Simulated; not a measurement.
# Nb t₂g levels, bandwidth and U/W of cubic CsNbF₃ from three hopping integrals

A band calculation treats electrons as if each moved in an average field. Whether that is a fair start for a d shell depends on how the repulsion $U$ of two electrons on one site compares with the bandwidth $W$ that they gain by hopping. We estimate both the t₂g levels and $U/W$ for CsNbF₃ in the ideal cubic perovskite structure. The cell is a hypothetical one, relaxed without spin polarisation, and not necessarily a known phase.

## From hopping integrals to levels

Take one orthonormal Wannier-type orbital of a given kind on each Nb site of a simple cubic lattice with constant $a$. Its Bloch sum has the energy

$$\varepsilon(\mathbf k)=\varepsilon_0+\sum_{\mathbf R\neq 0}t(\mathbf R)\,e^{i\mathbf k\cdot\mathbf R}.$$

Steps $\mathbf R$ and $-\mathbf R$ have equal hoppings, so the exponentials pair into cosines. For the xy orbital we keep three classes of neighbour: four sites along x and y ($t_1$), two along z ($t_z$), and four on the diagonals of the xy plane ($t_2$). Cutting the sum here is the approximation of the model:

$$\varepsilon_{xy}=\varepsilon_0+2t_1(\cos k_xa+\cos k_ya)+2t_z\cos k_za+4t_2\cos k_xa\cos k_ya.$$

The yz and zx bands follow by permuting the axes. Mirror symmetry makes the coupling between different t₂g orbitals a sum of products of two sines. It vanishes at Γ, X, M and R, where every cosine is $\pm1$, so the levels there can be read off directly.

The hopping $t_1$ runs mainly through the fluorine p orbital between two Nb sites. It is of order $-t_{pd\pi}^2/\Delta$, with $\Delta$ the energy of the d level above the p level. Its negative sign puts Γ near the bottom of the bands and R near the top.

## Input

| quantity | symbol | value | unit | origin |
| --- | --- | --- | --- | --- |
| on-site level, from the Fermi level | $\varepsilon_0$ | −0.009600 | eV | computed [1] |
| hopping of an xy orbital to the next site along x or y (ddπ) | $t_1$ | −0.1818 | eV | computed [1] |
| hopping of an xy orbital to the next site along z (ddδ) | $t_z$ | 0.00510 | eV | computed [1] |
| hopping of an xy orbital along the diagonal of its own plane | $t_2$ | −0.01020 | eV | computed [1] |
| constrained-RPA U of the t₂g shell | $U$ | 4.52 | eV | computed [1] |

[1] Computed: unnamed code, constrained RPA on PBE, plane waves, PAW.

The same calculation also lists some longer hoppings, which the model omits. Three further entries, each of about 0.001 eV or less in size, are not shown; the largest of them, for the step (2, 1, 1), has sixteen equivalent neighbours and can shift a level by about 0.02 eV, but it does not change the width from Γ to R. Each entry stands for all steps equivalent to it by the symmetry of the xy orbital.

hoppings of an xy orbital to its own kind that the model leaves out, as far as the run's list of twelve distinct elements holds them (steps in lattice constants: two in the plane, one along z) (computed: unnamed code, constrained RPA on PBE, plane waves, PAW):

| step | t (eV) |
| --- | --- |
| (2, 0, 0) | 0.00570 |
| (1, 0, 1) | −0.00430 |
| (0, 0, 2) | −0.00160 |
| (2, 1, 0) | −0.00150 |

## The levels

All energies are in eV, measured from the Fermi level. At Γ all cosines are $+1$ and the three orbitals are degenerate:

$$\begin{aligned}E_\Gamma&=\varepsilon_0+4t_1+2t_z+4t_2\\&=-0.7368+2(0.00510)+4(-0.01020)=-0.7674\ \text{eV},\end{aligned}$$

where $\varepsilon_0+4t_1=-0.009600+4(-0.1818)=-0.7368$ eV.

At X $=(\pi,0,0)/a$ the yz orbital differs from Γ only in the sign of its weak hopping, since x is the normal of its plane:

$$\begin{aligned}E_X^{yz}&=\varepsilon_0+4t_1-2t_z+4t_2\\&=-0.7368-2(0.00510)+4(-0.01020)=-0.7878\ \text{eV}.\end{aligned}$$

For xy and zx the two $t_1$ terms cancel:

$$\begin{aligned}E_X^{xy}&=\varepsilon_0+2t_z-4t_2\\&=-0.009600+2(0.00510)-4(-0.01020)=0.04140\ \text{eV}.\end{aligned}$$

At M $=(\pi,\pi,0)/a$ the xy orbital has both in-plane cosines reversed. With $\varepsilon_0-4t_1=0.7176$ eV,

$$\begin{aligned}E_M^{xy}&=\varepsilon_0-4t_1+2t_z+4t_2\\&=0.7176+2(0.00510)+4(-0.01020)=0.6870\ \text{eV}.\end{aligned}$$

The other two orbitals at M form a pair at $\varepsilon_0-2t_z-4t_2$, about 0.02 eV above the Fermi level.

At R $=(\pi,\pi,\pi)/a$ the three orbitals are degenerate again:

$$\begin{aligned}E_R&=\varepsilon_0-4t_1-2t_z+4t_2\\&=0.7176-2(0.00510)+4(-0.01020)=0.6666\ \text{eV}.\end{aligned}$$

## Width and U/W

We take the width from Γ to R. The $t_2$ term is the same at both points and drops out:

$$W=E_R-E_\Gamma=-8t_1-4t_z=0.6666-(-0.7674)=1.434\ \text{eV}.$$

In the truncated model these two points are not quite the extremes: the single level at X lies 0.0204 eV below Γ, and the single level at M lies as far above R. The ratio is

$$\frac{U}{W}=\frac{4.52\ \text{eV}}{1.434\ \text{eV}}=3.15.$$

An error of 0.01 eV in $t_1$ moves $W$ by 0.08 eV. A change of ten per cent in $U$, which depends on the choice of orbitals and energy window, moves the ratio by about 0.3.

## Against the full bands

The reference levels are the Kohn-Sham levels of the PBE calculation from which the hoppings were projected. The comparison therefore tests the cut in the hopping sum, and neither PBE nor $U$.

| quantity | model | reference value | unit | model less reference |
| --- | --- | --- | --- | --- |
| Γ, against the Kohn-Sham level solved directly | −0.7674 | −0.8429 (a) | eV | +0.076 |
| X, single level | −0.7878 | −0.6959 (a) | eV | −0.0919 |
| X, twofold level | 0.04140 | 0.1211 (a) | eV | −0.0797 |
| M, single level | 0.6870 | 0.6591 (a) | eV | +0.028 |
| R | 0.6666 | 0.7696 (a) | eV | −0.103 |
| width R − Γ | 1.434 | 1.612 (a) | eV | −0.178 (−11.0 %) |

(a) Full calculation, as in [1].

The model width is 11 % too small. It also gets the order of levels wrong: in the full calculation the single level at X lies about 0.15 eV above Γ, not slightly below it, and R lies above the single level at M.

A step of $(l,m,n)$ lattice constants contributes with the factor $1$ at Γ and $(-1)^{l+m+n}$ at R. Only steps with an odd sum can change the width. Of the listed omissions this leaves $(2,1,0)$, whose eight neighbours add $-16t$, about 0.02 eV. Most of the missing 0.178 eV must come from elsewhere.

The signs of the misses point to the step $(1,1,1)$. For this step the run's list holds no hopping between like orbitals, only one between different orbitals, roughly 0.008 eV in size, which has no effect at the four points. Between like orbitals the eight neighbours add

$$8t_{111}\cos k_xa\cos k_ya\cos k_za$$

to each band. A negative $t_{111}$ lowers Γ and M and raises X and R, which is the pattern of all five misses. A correction to $t_z$ could not do this, because one that lowers Γ would also lower the twofold level at X. A $t_{111}$ of about $-0.01$ eV, no larger than $t_2$, would supply the missing width. The miss at M is small because the listed omissions together raise that level by about 0.07 eV and offset most of the shift. This identification is argued from signs and sizes; misfits of a few hundredths of an eV remain, so it is not the whole account.

## What the miss says about CsNbF₃

The path through fluorine sets the scale of the bands, and each band disperses mainly in the plane of its orbital. From Γ to X, the dispersion along the third axis is not governed by the nearest neighbour in that direction but by more distant ones: the $(1,0,1)$ steps raise X against Γ by about 0.07 eV, and the $(1,1,1)$ steps probably add the larger part. The body diagonal of the cube passes through the Cs site, so empty Cs states may carry this hopping; that is a conjecture.

For the opening question the miss matters little. With the full width the ratio becomes about 2.8 instead of 3.15, and $U$ remains about three times $W$. This alone does not decide whether the substance is a Mott insulator, since filling, orbital degeneracy and Hund coupling also count. Here the ionic charges leave Nb²⁺ with three electrons in the t₂g shell. At half filling Hund coupling raises the cost of moving an electron from site to site, which strengthens the case for localisation. The non-magnetic bands are thus a sound source of hopping integrals, but a doubtful picture of the ground state.

Wall times in the study that this comes from, which may hold more runs than are used here (PBE, CsNbF3, 5 atoms, k-mesh 6×6×6, cutoff 420 eV), all on 4 threads of Arm Neoverse V1, shared host:

| run | screening k-mesh | wall time |
| --- | --- | --- |
| cell relaxation | – | 2.7 s |
| SCF and constrained RPA | 4×4×4 | 40 s |
